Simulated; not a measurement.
# ZrPbO3 in I4/mcm, a phase reached by a soft mode: following an unstable mode

Which phase does ZrPbO3 in I4/mcm, a phase reached by a soft mode fall into along its unstable mode, and how much energy does it gain?

Main program and level: unnamed code; DFT LDA, scalar-relativistic, plane waves, PAW; PAW set soft_1.

The structure was built from a prototype and need not be the compound's stable phase.

## (1) The structure

Symmetry: I4/mcm, No. 140, tetragonal system. Conventional cell: a = 5.720 Å, b = 5.720 Å, c = 8.303 Å, α = 90.00°, β = 90.00°, γ = 90.00°. Nearest to Pb lie 4 O at 2.59 Å. Nearest to Zr lie 6 O at 2.08 Å. Nearest to O lie 2 Zr at 2.08 Å and 2 Pb at 2.59 Å. Nearest to O lie 2 Zr at 2.08 Å. Farther neighbours and most contacts between anions are not listed.

## (2) Linear response at the zone centre

This phase was reached earlier by freezing in an unstable mode of a structure of higher symmetry and relaxing. Its zone-centre modes can show that it is still unstable.

input.yaml reads:

```yaml
crystal:
  lattice:
    - [-2.8601501843, 2.8601501843, 4.1517477486]
    - [2.8601501843, -2.8601501843, 4.1517477486]
    - [2.8601501843, 2.8601501843, -4.1517477486]
  atoms:
    - { symbol: Pb, position: [0.75, 0.25, 0.5] }
    - { symbol: Pb, position: [0.25, 0.75, 0.5] }
    - { symbol: Zr, position: [0.0, 0.0, 0.0] }
    - { symbol: Zr, position: [0.5, 0.5, 0.0] }
    - { symbol: O, position: [0.6919149184, 0.1919149184, 0.8838298368] }
    - { symbol: O, position: [0.3080850816, 0.8080850816, 0.1161701633] }
    - { symbol: O, position: [0.75, 0.75, 0.0] }
    - { symbol: O, position: [0.25, 0.25, 0.0] }
    - { symbol: O, position: [0.1919149184, 0.3080850816, 0.5] }
    - { symbol: O, position: [0.8080850816, 0.6919149184, 0.5] }
kpoints:
  mp_grid: { grid: [8, 8, 8] }
hamiltonian:
  xc: lda
  pseudopotentials: { kind: paw, paw: { folder: soft_1 }, xc_functional: pbe }
scf:
  occupations: { method: fixed }
output:
  eigenvalues: true
phonons:
  method: dfpt
  dielectric: true
  rigid_motions: translations
```

The run is started by

```bash
dft run input.yaml --threads 4 --pin off --max-ram 16384MiB --backend cpu --events-out ev --progress --plain --runs-dir out
```

Numbers of over 12 decimals in the logs are rounded to 6 here.

What it wrote:

```text
Engine: dft, aarch64-unknown-linux-gnu
Pseudopotentials: kind: paw
Pseudopotential: Pb, paw, valence charge 14, recommended cutoff 420 eV (normal), soft_1/Pb.paw
Pseudopotential: Zr, paw, valence charge 12, recommended cutoff 420 eV (normal), soft_1/Zr.paw
Pseudopotential: O, paw, valence charge 6, recommended cutoff 420 eV (normal), soft_1/O.paw
Functional definition: SPW92
  exchange = slater_x
  correlation = pw_c
Crystal: 10 atoms, lattice volume = 135.853 Å³
Basis set: ecut = 420 eV, 2677 PW (Γ), exchange–correlation on 80×80×80 points (8 copies of the dense FFT grid, shifted against one another)
Bands: 54, of which v1, the nominal top of the filled ones, is band 44 counted from 1 (43 counted from 0)
Symmetry: 16 space group operations
k-points: 260 of 512 (irreducible under 1 space group operation, time reversal used)
Non-local potential: Pb, projectors of the file, l = 0: 2, l = 1: 2, l = 2: 2, l = 3: 1
Non-local potential: Zr, projectors of the file, l = 0: 3, l = 1: 2, l = 2: 2, l = 3: 1
Non-local potential: O, projectors of the file, l = 0: 2, l = 1: 2, l = 2: 1
PAW form: soft (Blöchl's): semilocal exchange-correlation on the pseudo side does not see the compensation charge
PAW frozen core: Pb, regenerated for the run's functional, and the local potential with it (the file was generated under x = pbe(κ = 0.804, μ = 0.219515), c = pbe(β = 0.066725))
PAW frozen core: Zr, regenerated for the run's functional, and the local potential with it (the file was generated under x = pbe(κ = 0.804, μ = 0.219515), c = pbe(β = 0.066725))
PAW frozen core: O, regenerated for the run's functional, and the local potential with it (the file was generated under x = pbe(κ = 0.804, μ = 0.219515), c = pbe(β = 0.066725))
PAW one-centre angular grid: Pb, 590 points (default); XC on 64 Gauss nodes
PAW one-centre angular grid: Zr, 590 points (default); XC on 64 Gauss nodes
PAW one-centre angular grid: O, 110 points (default); XC on 64 Gauss nodes
Initial density: superposition of atomic densities (chi_scale 0.1, normalization cell, long waves kept (reshape's long-wave potential 0.00 eV rms))
Initial wavefunctions: pseudopotential atomic-orbital guess
Functional: x = slater, c = lda
SCF iter   1: F=—  HF=-34707.295447 eV  |F-HF|=—  |Δ(HF+E_count)|=         —  Δρ=5.43e-2  dr2=6.58e0  ethr=3.10e-3  ⟨swp⟩=5.0  Hψ=44997  notcnv=0  defer=1863
preconditioner: auto → Resta (q_TF=auto, 2.538 Å⁻¹)  ε∞=4.5  [insulator: Δε(μ)=1.985 eV  Ē_g=15.630 eV  n_scr=34 (ndim 8)  ℏωp=29.2 eV  f_vac=0.000  ε∞_Penn≈4.5]
SCF iter   2: F=—  HF=-34705.671474 eV  |F-HF|=—  |Δ(HF+E_count)|=    1.62e0  Δρ=3.08e-2  dr2=1.93e0  ethr=3.10e-3  ⟨swp⟩=2.5  Hψ=24572  notcnv=0  defer=1515
SCF iter   3: F=—  HF=-34705.025292 eV  |F-HF|=—  |Δ(HF+E_count)|=   6.46e-1  Δρ=1.36e-2  dr2=2.73e-1  ethr=2.19e-3  ⟨swp⟩=2.8  Hψ=22530  notcnv=0  defer=1926
SCF iter   4: F=—  HF=-34704.962964 eV  |F-HF|=—  |Δ(HF+E_count)|=   6.23e-2  Δρ=4.44e-3  dr2=1.61e-2  ethr=3.10e-4  ⟨swp⟩=2.5  Hψ=22814  notcnv=0  defer=2064
SCF iter   5: F=—  HF=-34704.960236 eV  |F-HF|=—  |Δ(HF+E_count)|=   2.73e-3  Δρ=6.91e-4  dr2=7.60e-4  ethr=1.83e-5  ⟨swp⟩=2.0  Hψ=21724  notcnv=0  defer=2072
SCF iter   6: F=—  HF=-34704.960248 eV  |F-HF|=—  |Δ(HF+E_count)|=   1.26e-5  Δρ=5.67e-4  dr2=3.45e-4  ethr=8.64e-7  ⟨swp⟩=2.0  Hψ=22749  notcnv=0  defer=2052
SCF iter   7: F=—  HF=-34704.960185 eV  |F-HF|=—  |Δ(HF+E_count)|=   6.39e-5  Δρ=1.22e-4  dr2=2.08e-5  ethr=3.92e-7  ⟨swp⟩=2.0  Hψ=22244  notcnv=0  defer=1929
SCF iter   8: F=—  HF=-34704.960184 eV  |F-HF|=—  |Δ(HF+E_count)|=   1.08e-6  Δρ=2.28e-5  dr2=7.18e-7  ethr=2.36e-8  ⟨swp⟩=2.0  Hψ=19168  notcnv=0  defer=1061
SCF iter   9: F=—  HF=-34704.960183 eV  |F-HF|=—  |Δ(HF+E_count)|=   9.58e-7  Δρ=3.29e-6  dr2=2.14e-8  ethr=8.16e-10  ⟨swp⟩=2.1  Hψ=21709  notcnv=0  defer=879
SCF iter  10: F=—  HF=-34704.960183 eV  |F-HF|=—  |Δ(HF+E_count)|=   4.45e-9  Δρ=9.32e-7  dr2=1.32e-9  ethr=2.43e-11  ⟨swp⟩=2.0  Hψ=23056  notcnv=0  defer=879
SCF iter  11: F=-34704.960183 eV  HF=-34704.960183 eV  |F-HF|=4.37e-11  |Δ(HF+E_count)|=  8.73e-11  Δρ=2.48e-7  dr2=7.79e-11  ethr=1.00e-12  ⟨swp⟩=13.2  Hψ=103452  notcnv=0
SCF 1 converged in 11 iterations: F = -34704.960183 eV  dr2 = 7.79e-11
  greatest PAW one-centre occupation: 0.994 electrons in one spin orbital (limit 2), on the Zr atom at site 3 (counted from 0), in its partial waves of l = 0
NSCF: frozen V_eff on 3 k-points
DFPT response loops at Γ: preconditioner auto → Resta (q_TF=auto, 2.538 Å⁻¹)  ε∞=5.5 (no band partly filled); β = 1.00, the filter's whole step (`scf.mixing.beta` (0.50) is not read by the response loops at its default; to damp them type it under 1.00, their step now; it binds the ground state too); Broyden in place of MSR1
── the response to a field inside a basis, on 8×8×8 k-points: an SCF that follows is theirs, and a resumed run solves both again ──
Bands: 45, of which v1, the nominal top of the filled ones, is band 44 counted from 1 (43 counted from 0)
k-points: 56 of 512
Initial density: handed on by an earlier stage of this run
Initial wavefunctions: pseudopotential atomic-orbital guess (no wavefunctions were taken with the density)
Eigensolver: Dense (56 Hₖ)
SCF iter   1: F=—  HF=-34704.727270 eV  |F-HF|=—  |Δ(HF+E_count)|=         —  Δρ=5.54e-4  dr2=1.07e-4  ethr=1.00e-1
preconditioner: auto → Resta (q_TF=auto, 2.538 Å⁻¹)  ε∞=5.2  [insulator: Δε(μ)=2.145 eV  Ē_g=14.294 eV  n_scr=34 (ndim 8)  ℏωp=29.2 eV  f_vac=0.000  ε∞_Penn≈5.2]
SCF iter   2: F=—  HF=-34704.727302 eV  |F-HF|=—  |Δ(HF+E_count)|=   3.15e-5  Δρ=2.89e-4  dr2=3.38e-5  ethr=1.21e-7
SCF iter   3: F=—  HF=-34704.727318 eV  |F-HF|=—  |Δ(HF+E_count)|=   1.65e-5  Δρ=1.24e-4  dr2=1.13e-5  ethr=3.84e-8
SCF iter   4: F=—  HF=-34704.727316 eV  |F-HF|=—  |Δ(HF+E_count)|=   1.70e-6  Δρ=1.42e-5  dr2=1.34e-7  ethr=1.28e-8
SCF iter   5: F=-34704.727316 eV  HF=-34704.727316 eV  |F-HF|=7.43e-8  |Δ(HF+E_count)|=   4.05e-8  Δρ=9.19e-6  dr2=8.99e-8  ethr=1.53e-10
SCF 1 converged in 5 iterations: F = -34704.727316 eV  dr2 = 8.99e-8
DFPT response loops at Γ: preconditioner auto → Resta (q_TF=auto, 2.538 Å⁻¹)  ε∞=5.3 (no band partly filled); β = 1.00, the filter's whole step (`scf.mixing.beta` (0.50) is not read by the response loops at its default; to damp them type it under 1.00, their step now; it binds the ground state too); Broyden in place of MSR1
SCF converged after 11 iterations
Free energy (F): -34704.960183 eV
Harris-Foulkes:  -34704.960183 eV  (|F-HF|=4.37e-11)
Internal energy: -34704.960183 eV  (E = F + TS)
E sigma→0 (E₀):  -34704.960183 eV
Fermi energy:    10.564274 eV
--- Per-component energies (eV) ---
  E_band       = -193.157360
  E_kinetic    = 2227.427588
  E_local      = -4666.106476  (includes V_loc(G=0)·N_el)
  E_nonlocal   = 1096.225211
  E_hartree    = 1665.884363
  E_xc         = -1145.695426
  E_vxc        = -1194.783259  (∫ρ·V_xc dr)
  E_paw        = -26796.251828  (= ΣΔE_a)
  E_vpaw       = -987.693716  (= ΣTr[D̂ρ^β])
  E_aug_tail   = 0.004648  (compensation charges beyond the density's cutoff)
  E_ewald      = -7087.615345
  E_core_change = 1.167081  (= ΣΔE_core)
  E_smearing   = -0.000000  (= −TS)
  E_closure    = 0.000000  (closes the sum)
  Σ components = -34704.960183   (vs F -34704.960183, Δ=0.00e0)
--- Band table (eV; the first three rows and the last of 260) ---
  k-point 0: bands = [... 40 lower, 9.6291, 9.6705, 9.7416, 9.7416, 13.6719, 13.6719, 14.0468, 16.1471, ... 6 higher]
  k-point 1: bands = [... 40 lower, 9.5532, 9.6506, 9.7975, 9.8127, 13.6586, 13.9662, 14.3062, 15.7409, ... 6 higher]
  k-point 2: bands = [... 40 lower, 9.4770, 9.5226, 9.7390, 9.8513, 13.6299, 14.4092, 14.6013, 14.7871, ... 6 higher]
  k-point 259: bands = [... 40 lower, 9.1067, 9.5981, 9.5981, 10.5643, 14.0486, 14.3177, 14.6442, 14.6442, ... 6 higher]
--- Phonons (Γ-DFPT): 8 representative perturbations + reference, on 260 of 512 k-points (Σ response iterations 31) ---
  k mesh reduced under 1 symmetry operation, with k and −k counted as one. Each operation leaves every solved perturbation unchanged. A smaller set is not considered because the run solves the response to a homogeneous field
  ASR residual: 9.964e-5 → 0.000e0 eV/Å²; symmetrization residual: 6.024e-6 eV/Å²
  ASR residual per site (eV/Å²): 5.94e-5 5.94e-5 8.88e-5 8.88e-5 9.96e-5 9.96e-5 9.54e-5 9.54e-5 9.96e-5 9.96e-5
  Γ frequencies (cm⁻¹): -100.63 -100.63 -89.89 -62.08 -62.08 0.00 0.00 0.00 58.36 76.16 76.16 160.98 160.98 166.64 203.27 203.27 236.53 265.47 292.46 298.45 298.45 303.66 303.66 343.46 499.24 499.24 527.12 566.14 569.92 798.79
  ε∞ (high-frequency dielectric tensor):
        6.650695    -0.000000     0.000000
       -0.000000     6.650695    -0.000000
        0.000000    -0.000000     6.879337
  softest optical mode at Γ: -100.63 cm⁻¹; the repairs (sum rule, projections) moved no ω² at Γ by more than (2.25 cm⁻¹)²
  Born effective charges Z* (e; rows j = field, columns β = displacement):
    site 0:
         3.39624    0.00000   -0.00000
         0.00000    3.39624    0.00000
         0.00000   -0.00000    4.39003
    site 1:
         3.39624    0.00000    0.00000
         0.00000    3.39624    0.00000
         0.00000    0.00000    4.39003
    site 2:
         5.93363   -0.02235    0.00000
         0.02235    5.93363   -0.00000
         0.00000    0.00000    5.97368
    site 3:
         5.93363    0.02235    0.00000
        -0.02235    5.93363   -0.00000
         0.00000    0.00000    5.97368
    site 4:
        -3.43213    1.11503    0.00000
         1.11503   -3.43213   -0.00000
        -0.00000    0.00000   -2.75627
    site 5:
        -3.43213    1.11503   -0.00000
         1.11503   -3.43213   -0.00000
         0.00000   -0.00000   -2.75627
    site 6:
        -2.46561    0.00000    0.00000
         0.00000   -2.46561   -0.00000
         0.00000   -0.00000   -4.85117
    site 7:
        -2.46561    0.00000    0.00000
         0.00000   -2.46561   -0.00000
        -0.00000    0.00000   -4.85117
    site 8:
        -3.43213   -1.11503   -0.00000
        -1.11503   -3.43213    0.00000
         0.00000    0.00000   -2.75627
    site 9:
        -3.43213   -1.11503    0.00000
        -1.11503   -3.43213    0.00000
        -0.00000    0.00000   -2.75627
  Z* charge neutrality: 1.641e-2 e pre-enforcement
  solved inside a basis spanned on kpoints, on 8×8×8 k-points, its susceptibility summed on 12×12×14: ε∞ is read to err by 2.7e-2, Z* by 2.6e-2 e (field_mesh: kpoints solves on kpoints); Z* is corrected for what the basis lacks
  optical modes at Γ without the LO–TO term, one row a degenerate level:
      ω (cm⁻¹)  modes    IR ((D/Å)²/amu)
       -100.63      2             0.0000
        -89.89      1            55.4119
        -62.08      2            65.6074
         58.36      1             0.0000
         76.16      2             0.0000
        160.98      2            32.5285
        166.64      1            33.8250
[...]
optical modes at Γ + LO–TO along q̂ = [1.0000, 0.0000, 0.0000]:
      ω (cm⁻¹)  modes    IR ((D/Å)²/amu)
[...]
optical modes at Γ + LO–TO along q̂ = [0.0000, 1.0000, 0.0000]:
      ω (cm⁻¹)  modes    IR ((D/Å)²/amu)
[...]
optical modes at Γ + LO–TO along q̂ = [0.0000, 0.0000, 1.0000]:
      ω (cm⁻¹)  modes    IR ((D/Å)²/amu)
[...]
236.53      1             0.0000
        265.47      1             0.0000
        292.46      1             0.0000
        298.45      2            13.9148
        303.66      2             0.0000
        343.46      1             0.0000
        359.04      1            23.1925
        499.24      2            79.7900
        566.14      1             0.0000
        569.92      1             0.0000
        680.07      1           110.1413
        798.79      1             0.0000
```

The job ended after 15 min (4 threads of Arm Neoverse V1, shared host; peak memory 6.9 GiB).

This step gave:

```
gap on the k-mesh                                       : 2.013 eV
volume per atom                                         : 13.59 Å³
sum-rule residual before enforcement                    : 9.96e-5 eV/Å²
miss of the charge sum rule                             : 0.01641 e
estimated error of the dielectric tensor                : 0.02694
estimated error of the Born charges                     : 0.02649 e
point group                                             : 4/mmm
highest optical mode at the zone centre (no LO-TO term) : 798.8 cm⁻¹
lowest optical zone-centre mode                         : -100.6 cm⁻¹
mean high-frequency dielectric constant                 : 6.727
largest Born charge (third of the trace)                : 5.947 e
top of the zone-centre spectrum with the field          : 798.8 cm⁻¹
```

Without the LO-TO term. Patterns of degenerate modes are one choice out of their space. Modes at Γ, with each element's share of the kinetic energy (negative means imaginary):

| mode | frequency (cm⁻¹) | symmetry | Pb % | Zr % | O % |
| --- | --- | --- | --- | --- | --- |
| 1 | -100.6 | Eg | 17 | 0 | 83 |
| 2 | -100.6 | Eg | 17 | 0 | 83 |
| 3 | -89.9 | A2u | 28 | 5 | 67 |
| 4 | -62.1 | Eu | 27 | 7 | 65 |
| 5 | -62.1 | Eu | 27 | 7 | 65 |
| 6 | 0.0 | acoustic | 60 | 26 | 14 |
| 7 | 0.0 | acoustic | 60 | 26 | 14 |
| 8 | 0.0 | acoustic | 60 | 26 | 14 |
| 9 | 58.4 | B2g | 99 | 0 | 1 |
| 10 | 76.2 | Eg | 81 | 0 | 19 |
| 11 | 76.2 | Eg | 81 | 0 | 19 |
| 12 | 161.0 | Eu | 12 | 53 | 34 |
| 13 | 161.0 | Eu | 12 | 53 | 34 |
| 14 | 166.6 | A2u | 12 | 65 | 23 |
| 15 | 203.3 | Eu | 0 | 19 | 80 |
| 16 | 203.3 | Eu | 0 | 19 | 80 |
| 17 | 236.5 | B1u | 0 | 0 | 100 |
| 18 | 265.5 | A1g | 0 | 0 | 100 |
| 19 | 292.5 | A1u | 0 | 100 | 0 |
| 20 | 298.4 | Eu | 0 | 90 | 9 |
| 21 | 298.4 | Eu | 0 | 90 | 9 |
| 22 | 303.7 | Eg | 1 | 0 | 99 |
| 23 | 303.7 | Eg | 1 | 0 | 99 |
| 24 | 343.5 | B2g | 1 | 0 | 99 |
| 25 | 499.2 | Eu | 0 | 4 | 96 |
| 26 | 499.2 | Eu | 0 | 4 | 96 |
| 27 | 527.1 | A2u | 0 | 4 | 96 |
| 28 | 566.1 | B1g | 0 | 0 | 100 |
| 29 | 569.9 | A2g | 0 | 0 | 100 |
| 30 | 798.8 | A2g | 0 | 0 | 100 |

Displacements in mode 1 (-100.6 cm⁻¹), the largest set to 1:
```
Pb1  0.16  0.12  0.00
Pb2 -0.16 -0.12  0.00
Zr3  0.00  0.00  0.00
Zr4  0.00  0.00  0.00
O5   0.00  0.00 -0.95
O6   0.00  0.00  0.95
O7  -1.00  0.77  0.00
O8   1.00 -0.77  0.00
O9   0.00  0.00 -0.12
O10  0.00  0.00  0.12
```

Displacements in mode 11 (76.2 cm⁻¹), the largest set to 1:
```
Pb1  0.01 -0.98  0.00
Pb2 -0.01  0.98  0.00
Zr3  0.00  0.00  0.00
Zr4  0.00  0.00  0.00
O5   0.00  0.00 -0.98
O6   0.00  0.00  0.98
O7   0.01  0.98  0.00
O8  -0.01 -0.98  0.00
O9   0.00  0.00  1.00
O10  0.00  0.00 -1.00
```

Before it was imposed, the acoustic sum rule was missed by 1.0e-4 eV/Å² and the charge sum rule by 0.016 e. Small misses are needed for a sound result but don't prove that mesh and cutoff are converged. The lowest optical mode is imaginary, 100.6i cm⁻¹, so the energy falls along it.

## (3) The mode frozen in, largest atomic shift 0 Å

The mode followed lies at Γ with frequency 100.6i cm⁻¹ and is 2-fold degenerate, the softest among the wavevectors solved. At small amplitude the distorted cell has space group no. 12 by a symmetry search on the positions. The undistorted cell that holds it gives the zero of energy on the same k mesh.

Changes to input.yaml since step 2:

```diff
@@ -22,8 +22,6 @@
 scf:
-  occupations: { method: fixed }
+  occupations: { method: gaussian, width: 0.02 }
 output:
+  forces: true
+  stress: true
   eigenvalues: true
-phonons:
-  method: dfpt
-  dielectric: true
-  rigid_motions: translations
```

What it wrote:

```text
[...]
Crystal: 10 atoms, lattice volume = 135.853 Å³
Basis set: ecut = 420 eV, 2677 PW (Γ)
Bands: 54, of which v1, the nominal top of the filled ones, is band 44 counted from 1 (43 counted from 0)
Symmetry: 16 space group operations
[...]
k-points: 59 of 512
[...]
k-point 0: bands = [... 40 lower, 9.6290, 9.6705, 9.7416, 9.7416, 13.6719, 13.6719, 14.0468, 16.1471, ... 4 higher]
  k-point 1: bands = [... 40 lower, 9.5531, 9.6505, 9.7974, 9.8126, 13.6586, 13.9662, 14.3062, 15.7408, ... 4 higher]
  k-point 2: bands = [... 40 lower, 9.4769, 9.5226, 9.7390, 9.8513, 13.6299, 14.4092, 14.6013, 14.7871, ... 4 higher]
  k-point 58: bands = [... 40 lower, 9.1067, 9.5981, 9.5981, 10.5642, 14.0486, 14.3176, 14.6442, 14.6442, ... 4 higher]
[key lines of the parts left out:]
SCF converged after 8 iterations
Free energy (F): -34704.960177 eV
Fermi energy:    11.570654 eV
P = ⅓ Tr σ = -0.0065 GPa (-0.065 kbar)
```

It took 6.8 s on 4 threads; peak memory 0.66 GiB; 26 s of CPU time.

Numbers from this step:

- pressure: -0.006480 GPa
- energy from the undistorted cell: 0 meV/atom

At this level the gap is 2.01 eV on the k-mesh of the self-consistent run, which can miss the band edges.

## (4) The mode frozen in, largest atomic shift 0.22 Å

The atoms are moved along the unstable eigenvector, the largest shift by 0.22 Å, with the cell fixed.

input.yaml, the sections that differ from step 3:

```yaml
crystal:
  lattice:
    - [-2.8601501843, 2.8601501843, 4.1517477486]
    - [2.8601501843, -2.8601501843, 4.1517477486]
    - [2.8601501843, 2.8601501843, -4.1517477486]
  atoms:
    - { symbol: Pb, position: [0.7456366272, 0.2543633728, 0.5] }
    - { symbol: Pb, position: [0.2543633728, 0.7456366272, 0.5] }
    - { symbol: Zr, position: [0.0, 0.0, 0.0] }
    - { symbol: Zr, position: [0.5, 0.5, 0.0] }
    - { symbol: O, position: [0.6919149184, 0.1919149184, 0.8838298368] }
    - { symbol: O, position: [0.3080850816, 0.8080850816, 0.1161701633] }
    - { symbol: O, position: [0.7228050134, 0.7228050134, -0.0543899732] }
    - { symbol: O, position: [0.2771949866, 0.2771949866, 0.0543899732] }
    - { symbol: O, position: [0.1718326976, 0.2880028608, 0.5] }
    - { symbol: O, position: [0.8281673024, 0.7119971392, 0.5] }
# kpoints, hamiltonian, scf, output: as in step 3
```

What it wrote:

```text
[...]
Crystal: 10 atoms, lattice volume = 135.853 Å³
Basis set: ecut = 420 eV, 2677 PW (Γ)
Bands: 54, of which v1, the nominal top of the filled ones, is band 44 counted from 1 (43 counted from 0)
Symmetry: 4 space group operations
[...]
k-points: 150 of 512
[...]
k-point 0: bands = [... 40 lower, 9.5977, 9.6885, 9.7471, 9.7601, 13.6317, 13.6892, 14.0106, 16.0754, ... 4 higher]
  k-point 1: bands = [... 40 lower, 9.5763, 9.6095, 9.7713, 9.8537, 13.6230, 13.9765, 14.2653, 15.7102, ... 4 higher]
  k-point 2: bands = [... 40 lower, 9.4319, 9.5232, 9.7905, 9.8122, 13.6028, 14.3986, 14.5942, 14.7499, ... 4 higher]
  k-point 149: bands = [... 40 lower, 9.0280, 9.5550, 9.5680, 10.6254, 13.9762, 14.2988, 14.5904, 14.6740, ... 4 higher]
[key lines of the parts left out:]
SCF converged after 8 iterations
Free energy (F): -34704.995416 eV
Fermi energy:    11.610205 eV
P = ⅓ Tr σ = -0.2875 GPa (-2.875 kbar)
```

The job ended after 17 s (4 threads; peak memory 0.98 GiB).

This step gave:

* pressure: -0.2875 GPa
* gap on the k-mesh: 1.970 eV
* energy from the undistorted cell: -3.524 meV/atom

The energy, extrapolated to zero smearing, is -3.52 meV/atom against the undistorted cell.

The run ends at a pressure of -0.29 GPa, with forces up to 0.25 eV/Å.

(Part 1 of 3 ends here.)

[Logs are printed without paths, hosts, clocks, repeated set-up lines and the standing remarks that a program may print on its own settings, such as how far it seeks lower states.]

[Hosts, paths, dates, database ids (printed as entryN), source tags and the programs' standing remarks are cut or masked in the printed files.]
